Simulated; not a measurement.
# Simulated STM of Ta(110)-(2x2)-Te, hollow site, part 2 of 4

What would an STM show on Ta(110)-(2x2)-Te, hollow site at several biases?

Plane-wave DFT, LDA, built-in PAW (the session's first sound run).

So far, work function, upper face (eV): step 2 (relaxing the slab) 4.88.

**3. Band densities for the images**

This step: plane-wave DFT, LDA, built-in PAW; Tersoff-Hamann images.

In the Tersoff-Hamann model the current follows the density of the states between the Fermi level and the bias, at the tip's place. That density is a faint tail, so the mesh is dense, empty bands are added and converged tightly, and narrow windows give the spectrum.

The input, input.yaml:

```yaml
crystal:
  lattice:
    - [5.7330881731, 0.0, 0.0]
    - [1.911029391, 5.4052073657, 0.0]
    - [0.0, 0.0, 26.7294857125]
  atoms:
    - { symbol: Ta, position: [0.0, 0.0, 0.3180008808] }
    - { symbol: Ta, position: [0.0, 0.5, 0.3180008808] }
    - { symbol: Ta, position: [0.5, 0.0, 0.3180008808] }
    - { symbol: Ta, position: [0.5, 0.5, 0.3180008808] }
    - { symbol: Ta, position: [0.25, 0.25, 0.4055642358] }
    - { symbol: Ta, position: [0.25, 0.75, 0.4055642358] }
    - { symbol: Ta, position: [0.75, 0.25, 0.4055642358] }
    - { symbol: Ta, position: [0.75, 0.75, 0.4055642358] }
    - { symbol: Ta, position: [-0.0001461006, -0.0001461006, 0.4877307019] }
    - { symbol: Ta, position: [-0.0001929711, 0.4998651212, 0.4902642003] }
    - { symbol: Ta, position: [0.4998651212, -0.0001929711, 0.4902642003] }
    - { symbol: Ta, position: [0.4998323801, 0.4998323801, 0.4910266476] }
    - { symbol: Ta, position: [0.2538583851, 0.2538583851, 0.5717003553] }
    - { symbol: Ta, position: [0.227087048, 0.7724297746, 0.571721991] }
    - { symbol: Ta, position: [0.7724297746, 0.227087048, 0.571721991] }
    - { symbol: Ta, position: [0.7453984119, 0.7453984119, 0.5716985152] }
    - { symbol: Te, position: [0.4992626057, 0.4992626057, 0.6487017534] }
kpoints:
  mp_grid: { grid: [12, 12, 1] }
hamiltonian:
  xc: lda
scf:
  occupations: { method: fermi_dirac, width: 0.05 }
  convergence: { dr2_threshold: 1.0e-09 }
  n_extra_bands: 33
efield:
  axis: 3
  dipole_correction: true
  ramp_position: 0.97
  ramp_width: 0.06
output:
  band_densities:
    - { e_range: [-0.05, 0] }
    - { e_range: [-0.4, 0] }
    - { e_range: [-1.2, 0] }
    - { e_range: [0, 0.05] }
    - { e_range: [0, 0.4] }
    - { e_range: [0, 1.2] }
    - { e_range: [-2.0, -1.8] }
    - { e_range: [-1.8, -1.6] }
    - { e_range: [-1.6, -1.4] }
    - { e_range: [-1.4, -1.2] }
    - { e_range: [-1.2, -1.0] }
    - { e_range: [-1.0, -0.8] }
    - { e_range: [-0.8, -0.6] }
    - { e_range: [-0.6, -0.4] }
    - { e_range: [-0.4, -0.2] }
    - { e_range: [-0.2, 0.0] }
    - { e_range: [0.0, 0.2] }
    - { e_range: [0.2, 0.4] }
    - { e_range: [0.4, 0.6] }
    - { e_range: [0.6, 0.8] }
    - { e_range: [0.8, 1.0] }
    - { e_range: [1.0, 1.2] }
    - { e_range: [1.2, 1.4] }
    - { e_range: [1.4, 1.6] }
    - { e_range: [1.6, 1.8] }
    - { e_range: [1.8, 2.0] }
  band_residual_tolerance: 0.0001
  dos: { projected: true, e_range: [-5, 4] }
  write_potential: true
  write_density: true
  volumetric_format: npy
```

Run with:

```sh
$ dft run input.yaml --threads 4 --pin off --max-ram 12288MiB --backend cpu --events-out ev --progress --plain --runs-dir out
```

Numbers of over 12 decimals in the logs are rounded to 6 here.

The log of the run:

```text
[...]
Crystal: 17 atoms, lattice volume = 828.307 Å³
Basis set: ecut = 420 eV, 16233 PW (Γ)
Bands: 145, of which v1, the nominal top of the filled ones, is band 112 counted from 1 (111 counted from 0)
Symmetry: 2 space group operations
[...]
k-points: 43 of 144 (time reversal used)
[...]
SCF iter   1: F=—  HF=-161741.181788 eV  |F-HF|=—  |Δ(HF+E_count)|=         —  Δρ=6.10e-3  dr2=7.37e0  ethr=1.77e-3  p=0.071 e·Å  D=1.55e-2 V/Å  ΔV_dip=-0.42 eV  dr2_dipole=1.90e0  V_vac-E_F(+/−)=5.03/5.44 eV  ⟨swp⟩=9.2  Hψ=28621  notcnv=0  defer=489
[...]
SCF iter  10: F=-161740.992456 eV  HF=-161740.992456 eV  |F-HF|=1.02e-9  |Δ(HF+E_count)|=   1.02e-8  Δρ=2.18e-7  dr2=3.75e-10  ethr=1.00e-12  p=0.032 e·Å  D=6.91e-3 V/Å  ΔV_dip=-0.18 eV  dr2_dipole=4.67e-13  V_vac-E_F(+/−)=4.90/5.08 eV  ⟨swp⟩=21.2  Hψ=31218  notcnv=0
SCF 1 converged in 10 iterations: F = -161740.992456 eV  dr2 = 3.75e-10
[...]
SCF converged after 10 iterations
Free energy (F): -161740.992456 eV
[...]
Internal energy: -161740.822782 eV  (E = F + TS)
E sigma→0 (E₀):  -161740.907619 eV
Entropy (-TS):   -0.169674 eV (-9.981 meV/atom)
Fermi energy:    3.775887 eV
Dipole field:    D = 0.006910 V/Å  (p = 0.031632 e·Å, saw-weighted, corrected)
Work function:   Φ+ = 4.8970 eV   Φ− = 5.0817 eV
[...]
--- Band table (eV; the first three rows and the last of 43) ---
  k-point 0: bands = [... 108 lower, 3.7927, 4.1054, 4.1452, 4.2959, 4.3655, 4.5260, 4.5617, 5.0366, ... 29 higher]
  k-point 1: bands = [... 108 lower, 3.7674, 4.0191, 4.0850, 4.2841, 4.3372, 4.4867, 4.6171, 4.8932, ... 29 higher]
  k-point 2: bands = [... 108 lower, 3.6547, 3.8336, 3.9213, 4.1444, 4.2319, 4.5099, 4.5695, 4.6811, ... 29 higher]
  k-point 42: bands = [... 108 lower, 3.5752, 3.6702, 3.8401, 3.9208, 3.9210, 3.9895, 4.1213, 4.1525, ... 29 higher]
--- Band densities, each state counted as filled ---
  window                                       electrons  max residual (eV)  cut levels
  e_range: [-0.05, 0]                           0.944444             4.5e-6           0
  e_range: [-0.4, 0]                           10.027778             4.5e-6           0
  e_range: [-1.2, 0]                           29.763889             4.5e-6           0
  e_range: [0, 0.05]                            0.944444             6.0e-6           0
  e_range: [0, 0.4]                             6.944444             4.9e-5           0
  e_range: [0, 1.2]                            15.819444             5.0e-5           0
  e_range: [-2, -1.8]                           2.555556             2.4e-6           0
  e_range: [-1.8, -1.6]                         2.875000             2.4e-6           0
  e_range: [-1.6, -1.4]                         5.972222             2.4e-6           0
  e_range: [-1.4, -1.2]                         4.902778             2.5e-6           0
  e_range: [-1.2, -1]                           5.194444             2.4e-6           0
  e_range: [-1, -0.8]                           4.680556             2.4e-6           0
  e_range: [-0.8, -0.6]                         4.625000             2.4e-6           0
  e_range: [-0.6, -0.4]                         5.236111             2.4e-6           0
  e_range: [-0.4, -0.2]                         5.486111             2.4e-6           0
  e_range: [-0.2, 0]                            4.541667             4.5e-6           0
  e_range: [0, 0.2]                             3.819444             4.8e-5           0
  e_range: [0.2, 0.4]                           3.125000             4.9e-5           0
  e_range: [0.4, 0.6]                           2.569444             5.0e-5           0
  e_range: [0.6, 0.8]                           2.055556             3.5e-5           0
  e_range: [0.8, 1]                             2.319444             3.1e-5           0
  e_range: [1, 1.2]                             1.930556             3.4e-5           0
  e_range: [1.2, 1.4]                           2.111111             3.2e-5           0
  e_range: [1.4, 1.6]                           2.125000             3.1e-5           0
  e_range: [1.6, 1.8]                           2.180556             3.5e-5           0
  e_range: [1.8, 2]                             2.250000             3.4e-5           0
```

The job ended after 4.7 min (4 threads of Arm Neoverse V1, shared host; peak memory 6.3 GiB; 19 min of CPU time).

Numbers from this step:

```yaml
energy_at_zero_smearing: -161740.9076 eV
work_function_upper_face: 4.897 eV
work_function_lower_face: 5.082 eV
dipole_along_the_normal: 0.03163 e·Å
decay_constant_at_minus_0p05_v: 1.275 Å⁻¹
decay_constant_at_minus_0p4_v: 1.288 Å⁻¹
decay_constant_at_minus_1p2_v: 1.309 Å⁻¹
decay_constant_at_plus_0p05_v: 1.287 Å⁻¹
decay_constant_at_plus_0p4_v: 1.261 Å⁻¹
decay_constant_at_plus_1p2_v: 1.216 Å⁻¹
step_between_the_vacuum_levels: -0.1847 eV
```

Tip height over the top atom over a1 and a2. Constant current at the density 2.958e-05 e/Å^3, sample bias +0.4 V.

Values in Å, 12 rows by 16 columns, each cell a mean:
```
2.11 2.13 2.17 2.20 2.23 2.22 2.18 2.13 2.05 2.01 2.00 2.02 2.04 2.06 2.07 2.09
2.12 2.18 2.26 2.34 2.42 2.44 2.43 2.38 2.28 2.17 2.08 2.03 2.02 2.03 2.05 2.07
2.12 2.22 2.35 2.48 2.59 2.65 2.67 2.64 2.55 2.44 2.30 2.16 2.05 2.02 2.02 2.05
2.09 2.22 2.39 2.56 2.71 2.80 2.84 2.85 2.80 2.71 2.58 2.41 2.21 2.07 2.01 2.02
2.04 2.17 2.36 2.55 2.74 2.85 2.92 2.95 2.93 2.87 2.76 2.62 2.40 2.21 2.06 2.00
2.00 2.09 2.26 2.48 2.69 2.83 2.93 2.98 2.99 2.96 2.88 2.76 2.57 2.36 2.16 2.03
2.00 2.02 2.12 2.31 2.55 2.72 2.84 2.93 2.97 2.97 2.92 2.83 2.67 2.49 2.29 2.11
2.05 2.01 2.04 2.15 2.36 2.54 2.69 2.80 2.88 2.89 2.87 2.81 2.68 2.53 2.35 2.18
2.08 2.03 2.02 2.05 2.16 2.31 2.46 2.60 2.71 2.75 2.76 2.72 2.62 2.50 2.35 2.20
2.10 2.06 2.04 2.02 2.03 2.08 2.18 2.30 2.43 2.50 2.53 2.53 2.47 2.38 2.28 2.18
2.10 2.08 2.06 2.04 2.02 2.02 2.03 2.07 2.16 2.23 2.28 2.31 2.29 2.25 2.19 2.14
2.10 2.10 2.10 2.09 2.08 2.05 2.02 2.00 2.00 2.04 2.08 2.12 2.13 2.13 2.12 2.11
```
Columns: a1 from 0 to 0.95; rows upwards: a2 from 0 to 0.95.

Tip height over the top atom over a1 and a2. Constant current at the density 6.660e-07 e/Å^3, sample bias +0.4 V.

Ten even steps from '_' (3.67 Å) to '@' (4.36 Å):
```
____........::........__________________
__....::::--------::::....______________
__..::::--==========----::..____________
__..::--==++++++++++++==--::....________
....--==++****######****++==--....______
..::--==++**####%%%%####**++==--..______
..::--==**####%%%%%%%%%%##**++==::..____
__..--==**##%%%%@@@@@@@@%%##**++--::..__
__..::==++##%%@@@@@@@@@@@@%%##**==--..__
__..::--++**##%%@@@@@@@@@@%%##**++--::..
____..--==**##%%@@@@@@@@@@%%%%##++==::..
____..::--++**##%%@@@@@@@@%%%%##++==--..
..____..::==++**##%%%%@@%%%%####++==--..
..____....--==++**####%%%%####**++==--::
..______..::--==++****######****++==--..
__________....::--==++++****++++==--::..
____________....::----==========--::::..
________________....::::--------::::....
____________________......::::........__
__________......__________......________
```
Columns: a1 from 0 to 0.95; rows upwards: a2 from 0 to 0.95.

Tip height over the top atom over a1 and a2. Constant current at the density 3.394e-06 e/Å^3, sample bias -0.05 V.

Values in Å, 12 rows by 16 columns, each cell a mean:
```
1.96 1.95 1.97 2.01 2.09 2.13 2.15 2.14 2.10 2.05 2.02 2.01 2.01 2.01 2.00 1.98
1.99 1.98 2.02 2.11 2.24 2.33 2.39 2.40 2.36 2.27 2.17 2.08 2.02 2.01 2.01 2.00
2.02 2.06 2.14 2.27 2.44 2.55 2.62 2.65 2.63 2.56 2.44 2.29 2.12 2.03 2.01 2.01
2.05 2.14 2.28 2.44 2.62 2.73 2.80 2.84 2.84 2.79 2.70 2.57 2.35 2.16 2.04 2.00
2.04 2.16 2.33 2.52 2.71 2.82 2.90 2.94 2.95 2.92 2.84 2.73 2.54 2.33 2.13 2.02
2.02 2.12 2.31 2.52 2.73 2.85 2.93 2.98 3.00 2.97 2.91 2.82 2.65 2.45 2.24 2.06
2.01 2.05 2.21 2.43 2.65 2.80 2.90 2.95 2.98 2.96 2.91 2.82 2.67 2.50 2.30 2.12
2.02 2.01 2.09 2.26 2.50 2.67 2.79 2.86 2.89 2.88 2.84 2.75 2.61 2.45 2.28 2.12
2.02 2.00 2.01 2.09 2.28 2.46 2.60 2.69 2.75 2.74 2.70 2.62 2.48 2.33 2.19 2.08
2.00 2.00 2.00 2.00 2.06 2.16 2.29 2.41 2.49 2.50 2.47 2.40 2.27 2.14 2.04 2.00
1.97 1.99 2.00 2.00 2.00 2.02 2.07 2.13 2.21 2.24 2.24 2.20 2.11 2.03 1.97 1.95
1.95 1.96 1.98 2.00 2.02 2.02 2.01 2.01 2.03 2.05 2.06 2.06 2.03 2.00 1.97 1.95
```
Columns: a1 from 0 to 0.95; rows upwards: a2 from 0 to 0.95.

Tip height over the top atom over a1 and a2. Constant current at the density 4.887e-05 e/Å^3, sample bias -0.4 V.

Ten even steps from '0' (1.80 Å) to '9' (3.09 Å):
```
00000000000000000000
00001112211100000000
00011233333211000000
00112445555432100000
00124566776654210000
00134677888765421000
00235678888877542100
00245788999987653100
00235789999998764210
00135688999998865310
00124678999998875310
00013567899998875320
00012457788988765320
00001345678887764310
00000134566776654210
00000012345555442110
00000001123343321100
00000000011222111000
00000000000000000000
00000000000000000000
```
Columns: a1 from 0 to 0.95; rows upwards: a2 from 0 to 0.95.

Density over a1 and a2. Constant height 4 Å over the top atom, sample bias -1.2 V.

Ten even steps from '0' (0.09 × 1e-5 e/Å³) to '9' (1.13 × 1e-5 e/Å³):
```
00000000000000000000
00000111111100000000
00001112221110000000
00011223332221100000
00112234444332110000
00112345565543211000
00123456777654321000
00123457888865432100
00123467899986532110
00112457899987542110
00112356899987643210
00012345788887543210
00001234567776543210
00001123455655432110
00000112334444322110
00000011222333221100
00000000111222111000
00000000011111110000
00000000000000000000
00000000000000000000
```
Columns: a1 from 0 to 0.95; rows upwards: a2 from 0 to 0.95.

The local density of states 4 A over the top atom by energy, zero at the Fermi level; values in e/(Å³ eV):

| energy (eV) | mean over the cell | over Te (atom 17) |
| --- | --- | --- |
| -1.90 | 9.0e-6 | 2.6e-5 |
| -1.70 | 3.4e-6 | 1.1e-5 |
| -1.50 | 3.1e-6 | 9.6e-6 |
| -1.30 | 2.0e-6 | 5.9e-6 |
| -1.10 | 1.6e-6 | 4.3e-6 |
| -0.90 | 3.7e-6 | 1.0e-5 |
| -0.70 | 2.4e-6 | 6.2e-6 |
| -0.50 | 4.0e-6 | 1.1e-5 |
| -0.30 | 2.7e-6 | 7.8e-6 |
| -0.10 | 2.4e-6 | 6.8e-6 |
| -0.03 | 1.4e-6 | 3.6e-6 |
| 0.03 | 1.6e-6 | 3.4e-6 |
| 0.10 | 1.5e-6 | 3.5e-6 |
| 0.30 | 1.8e-6 | 4.1e-6 |
| 0.50 | 2.3e-6 | 3.7e-6 |
| 0.70 | 1.9e-6 | 3.5e-6 |
| 0.90 | 3.6e-6 | 7.5e-6 |
| 1.10 | 3.7e-6 | 9.0e-6 |
| 1.30 | 4.8e-6 | 1.1e-5 |
| 1.50 | 6.5e-6 | 1.6e-5 |
| 1.70 | 9.7e-6 | 2.4e-5 |
| 1.90 | 9.8e-6 | 2.3e-5 |

States from 0 to 0.05 eV. Table of planar mean of the window's density by height over the top atom:

| height over the top atom (Å) | planar mean of the window's density (e/Å³) |
| --- | --- |
| 1.50 | 4.3e-5 |
| 1.75 | 2.4e-5 |
| 2.00 | 1.3e-5 |
| 2.25 | 7.0e-6 |
| 2.50 | 3.7e-6 |
| 2.75 | 2.0e-6 |
| 3.00 | 1.1e-6 |
| 3.25 | 5.5e-7 |
| 3.50 | 2.9e-7 |
| 3.75 | 1.5e-7 |
| 4.00 | 8.1e-8 |
| 4.25 | 4.2e-8 |
| 4.50 | 2.2e-8 |
| 4.75 | 1.2e-8 |
| 5.00 | 6.1e-9 |
| 5.25 | 3.2e-9 |
| 5.50 | 1.7e-9 |
| 5.75 | 9.0e-10 |
| 6.00 | 4.7e-10 |
| 6.25 | 2.5e-10 |
| 6.50 | 1.3e-10 |
| 6.75 | 7.1e-11 |
| 7.00 | 3.8e-11 |
| 7.25 | 2.1e-11 |

Projected DOS per atom over height of the atomic layer and energy from the Fermi level. Layers: Ta4 Ta4 Ta4 Ta4 Te from below.

Ten even steps from '0' (0.16 states/eV) to '9' (2.17 states/eV), each cell a mean:
```
54341
44340
43340
42240
31120
31120
21120
31120
53240
74470
95561
75561
78751
34543
11236
22236
44423
24325
23336
12223
01112
00000
```
Columns: height of the atomic layer (Å) from 8.5 to 17.3 (not evenly spaced); rows upwards: energy from the Fermi level (eV) from -4.97 to 3.57.

Band density in the ca plane at fractional y = 0.499, with atoms of Ta and Te within 0.2 Å of it.

Ten steps, logarithmic in the rise over the least value, from '0' (0.00 × 1e-3 Å⁻³) to '9' (8.78 × 1e-3 Å⁻³), each cell a mean:
```
89877666677888998667888653210000000000000000
99876677777788887667887653210000000000000000
88766678877777776667887654321000000000000000
88765678876677766667876655432100000000000000
98765677776678877677666666543210000000000000
99975556766789977766555555554210000000000000
89875445677898888765444445444310000000000000
88864445677898898765444445444310000000000000
99975456677789987766545555554210000000000000
99865567766678877766655666553210000000000000
88765678876677776667776655543100000000000000
88765678876677766667887654321100000000000000
99866677777778876667887653211000000000000000
99977666777889987667887653210000000000000000
88877666678888898777888654210000000000000000
```
Columns run along c (16.0 Å, from fractional 0.31 to 0.91 of the cell), rows up along a (5.7 Å). Atoms in or near the plane, at fractional coordinates: Ta at (0.32, 0.00), Ta at (0.32, 0.50), Ta at (0.49, 0.00), Ta at (0.49, 0.50), Te at (0.65, 0.50).

Band density in the ca plane at fractional y = 0.499, with atoms of Ta and Te within 0.2 Å of it.

Values in units of 1e-2 Å⁻³, 8 rows by 16 columns, each cell a mean:
```
8.0 4.0 2.1 2.9 4.7 5.1 1.9 2.4 1.4 0.2 0.0 0.0 0.0 0.0 0.0 0.0
5.3 2.0 2.8 2.7 3.0 2.7 1.9 3.1 1.2 0.3 0.1 0.0 0.0 0.0 0.0 0.0
6.6 2.2 2.3 2.4 3.1 3.1 1.9 1.9 1.0 0.9 0.4 0.0 0.0 0.0 0.0 0.0
7.6 5.0 1.6 2.3 4.2 4.6 2.0 0.9 0.6 0.7 0.8 0.1 0.0 0.0 0.0 0.0
8.2 4.1 1.7 2.2 4.1 4.5 2.0 1.0 0.7 0.9 0.7 0.1 0.0 0.0 0.0 0.0
5.3 1.9 2.6 2.5 2.8 2.6 1.9 2.4 1.1 0.8 0.3 0.0 0.0 0.0 0.0 0.0
6.5 2.3 2.6 2.7 3.5 3.3 1.9 3.0 1.3 0.3 0.1 0.0 0.0 0.0 0.0 0.0
7.3 4.8 2.0 3.0 4.8 5.4 1.9 2.2 1.4 0.2 0.0 0.0 0.0 0.0 0.0 0.0
```
Columns run along c (16.0 Å, from fractional 0.31 to 0.91 of the cell), rows up along a (5.7 Å). Atoms in or near the plane, at fractional coordinates: Ta at (0.32, 0.00), Ta at (0.32, 0.50), Ta at (0.49, 0.00), Ta at (0.49, 0.50), Te at (0.65, 0.50).

Band density in the ca plane at fractional y = 0.499, with atoms of Ta and Te within 0.2 Å of it.

Ten steps, logarithmic in the rise over the least value, from '0' (0.00 Å⁻³) to '9' (0.27 Å⁻³), each cell a mean:
```
99998766677888987666666542100000000000000000
99987777777789876666766542110000000000000000
88876677777778776667776543221000000000000000
88766677777777766667765544432100000000000000
99876677777778776667655555554210000000000000
99987766777788887666555555555321000000000000
99998766677888887666544444455421000000000000
98998766677888887765544444455421000000000000
99987766677789987666544544565421000000000000
99877677777788876666655555554320000000000000
88766677777777766667765555443210000000000000
88766677777777766667765543321100000000000000
99877777777788876667776543211000000000000000
99988766777789987666666542110000000000000000
98998766677888897766666542100000000000000000
```
Columns run along c (16.0 Å, from fractional 0.31 to 0.91 of the cell), rows up along a (5.7 Å). Atoms in or near the plane, at fractional coordinates: Ta at (0.32, 0.00), Ta at (0.32, 0.50), Ta at (0.49, 0.00), Ta at (0.49, 0.50), Te at (0.65, 0.50).

By hand: a state at energy E under a flat barrier decays with κ = 0.512 √(barrier in eV) Å⁻¹. For the window at +0.05 V the mean barrier is 4.90 − (+0.03) = 4.87 eV, so κ = 1.13 Å⁻¹ for states at the zone centre; the fit gives 1.29 Å⁻¹. It is larger, as for states with momentum along the surface, which decay faster.

Over the biases and setpoints the corrugation runs from 0.64 to 1.4 Å.

(Continued in part 3 of 4.)

[Logs are printed without paths, hosts, clocks, repeated set-up lines and the standing remarks that a program may print on its own settings, such as how far it seeks lower states.]

[Hosts, paths, dates, database ids (printed as entryN), source tags and the programs' standing remarks are cut or masked in the printed files.]
